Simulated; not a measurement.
**Moving the knobs of a GW run on TeWS (2H monolayer (Janus))**

A base run on TeWS (2H monolayer (Janus)), then changed inputs.

Method: G0W0 on PBEsol, plane waves, PAW; PAW set soft_1.

Report form: the programs' logs are mostly left out.

In doubt: GW ran without a cut-off Coulomb interaction for the vacuum (step 4), so the values of those runs are not to be relied on.

**1. Set-up**

The cell holds 3 atoms: 1 W, 1 S and 1 Te. Its edges and angles: a = 3.317 Å, b = 3.317 Å, c = 30.000 Å, α = 90.0°, β = 90.0°, γ = 120.0°. Vacuum lies along c.

The structure was relaxed with PBEsol. The runs that relaxed it are not among those shown. Spin-orbit coupling is left out unless a step names it. The Coulomb interaction is cut off across the vacuum.

**2. The base run: 3×3×1 mesh, 257 empty bands, screening to 54 eV, PAW set soft_1 files**

G0W0 replaces the xc potential by the self-energy, built once from these orbitals. Only a window of levels is corrected, while the sums run over the empty bands that the input names. This step takes PAW set soft_1 files.

input.yaml reads:

```yaml
crystal:
  lattice:
    - [3.3167093228, 0.0, 0.0]
    - [-1.6583546614, 2.8723545305, 0.0]
    - [0.0, 0.0, 30.0]
  atoms:
    - { symbol: W, position: [0.3333333333, 0.6666666667, 0.5071411286] }
    - { symbol: S, position: [0.6666666667, 0.3333333333, 0.5563709437] }
    - { symbol: Te, position: [0.6666666667, 0.3333333333, 0.4436290563] }
  periodic: [true, true, false]
kpoints:
  mp_grid: { grid: [3, 3, 1] }
hamiltonian:
  xc: pbesol
  pseudopotentials: { kind: paw, paw: { folder: soft_1 }, xc_functional: pbe }
scf:
  occupations: { method: fixed }
gw:
  n_empty_bands: 257
  ecut_chi: 54.0
  qp_bands: [v2, c2]
  qp_kpoints: band_edges
  screening: { model: contour_deformation }
```

Command:

```sh
> dft run input.yaml --threads 4 --pin off --max-ram 17510MiB --backend cpu --events-out ev --progress --plain --runs-dir out
```

Elapsed: 18 s, on 4 threads of Arm Neoverse V2, shared host; peak memory 1.6 GiB; 63 s of CPU time.

This step gave:

* bands summed: 275
* plane waves in the screening matrix: 209
* q-points in the mesh: 9
* G0W0 gap on the mesh: 2.070 eV
* k of the valence top: 0, 0, 0
* k of the conduction bottom: 0.3333, 0.3333, 0
* starting gap on the mesh: 1.431 eV
* Z at the valence top: 0.7121
* Z at the conduction bottom: 0.7029
* least direct G0W0 gap on the computed points: 2.242 eV

The gap on the mesh goes from 1.43 eV to 2.07 eV, a correction of +0.64 eV. Between the two edge states, bare exchange in place of the xc potential would open the gap by 5.90 eV, and correlation takes back 5.26 eV.

**3. Variant: taller cell**

The cell differs from the one that the last finished run ended in (c 30.000 → 42.000 Å).

input.yaml, the sections that differ from step 2:

```yaml
crystal:
  lattice:
    - [3.3167093228, 0.0, 0.0]
    - [-1.6583546614, 2.8723545305, 0.0]
    - [0.0, 0.0, 42.0]
  atoms:
    - { symbol: W, position: [0.3333333333, 0.6666666667, 0.5051008061] }
    - { symbol: S, position: [0.6666666667, 0.3333333333, 0.5402649598] }
    - { symbol: Te, position: [0.6666666667, 0.3333333333, 0.4597350402] }
  periodic: [true, true, false]
gw:
  n_empty_bands: 360
  ecut_chi: 54.0
  qp_bands: [v2, c2]
  qp_kpoints: band_edges
  screening: { model: contour_deformation }
# kpoints, hamiltonian, scf: as in step 2
```

Wall time 42 s (4 threads); peak memory 2.6 GiB.

The G0W0 gap on the mesh is 2.069 eV.

Against the base:

```tsv
setting	base	variant
empty bands	257	360
cell height (Å)	30.0	42.0
```

```tsv
quantity	variant	base
starting gap on the mesh	1.431	1.431
G0W0 gap on the mesh	2.069	2.070
least direct G0W0 gap on the computed points	2.242	2.242
Z at the valence top	0.712	0.712
Z at the conduction bottom	0.703	0.703
```

**4. Variant: repeated sheets, Coulomb interaction not cut**

The cell differs from the one that the last finished run ended in (c 42.000 → 27.400 Å).

input.yaml, the sections that differ from step 3:

```yaml
crystal:
  lattice:
    - [3.3167093228, 0.0, 0.0]
    - [-1.6583546614, 2.8723545305, 0.0]
    - [0.0, 0.0, 27.4]
  atoms:
    - { symbol: W, position: [0.3333333333, 0.6666666667, 0.5078187539] }
    - { symbol: S, position: [0.6666666667, 0.3333333333, 0.5617200114] }
    - { symbol: Te, position: [0.6666666667, 0.3333333333, 0.4382799886] }
  periodic: [true, true, true]
gw:
  n_empty_bands: 235
  ecut_chi: 54.0
  qp_bands: [v2, c2]
  qp_kpoints: band_edges
  screening: { model: contour_deformation }
# kpoints, hamiltonian, scf: as in step 3
```

Run time: 12 s. Hardware: 4 threads; peak memory 1.4 GiB.

Against the base:

```tsv
setting	base	variant
empty bands	257	235
cell height (Å)	30.0	27.4
Coulomb cut-off	across the vacuum	none
```

```tsv
quantity	variant	base
starting gap on the mesh	1.440	1.431
G0W0 gap on the mesh	2.075	2.070
least direct G0W0 gap on the computed points	2.223	2.242
Z at the valence top	0.713	0.712
Z at the conduction bottom	0.704	0.703
```

**5. Results**

```yaml
base: 2.07 eV, 18 s
taller_cell: 2.07 eV, 42 s
repeated_sheets_coulomb_interaction_not_cut: 2.07 eV, 12 s
```

**Reading.** Taller cell: the gap moves by −0.001 eV and the time by a factor of 2.4. The variant differs from the base in empty bands and cell height together, so the change can't be laid to one of them. Repeated sheets, Coulomb interaction not cut: the gap moves by +0.004 eV; such settings are too crude to quote. The variant differs from the base in empty bands, cell height and Coulomb cut-off together, so the change can't be laid to one of them. All runs here use a coarse mesh and modest cutoffs; they test settings and are not final values. Mesh or cutoff lie under what a gap needs, so these runs test behaviour and cost; their gaps are not to be quoted. The mesh in the plane is coarse for a sheet; gap and any exciton binding can still move on denser ones. The many-body steps are scalar-relativistic: spin-orbit coupling is not in them.

[Paths, hosts, dates, memory and timing lines, banners, echoed tables and standing remarks are left out of the program output.]

[Logs are printed without paths, hosts, clocks, repeated set-up lines and the standing remarks that a program may print on its own settings, such as how far it seeks lower states.]

[Runs of the session that timed out or met a known fault of the program may be left out.]

[Cells called generated may have been cut or substituted from an entry of the Crystallography Open Database or the Materials Project.]

[Hosts, paths, dates, database ids (printed as entryN), source tags and the programs' standing remarks are cut or masked in the printed files.]
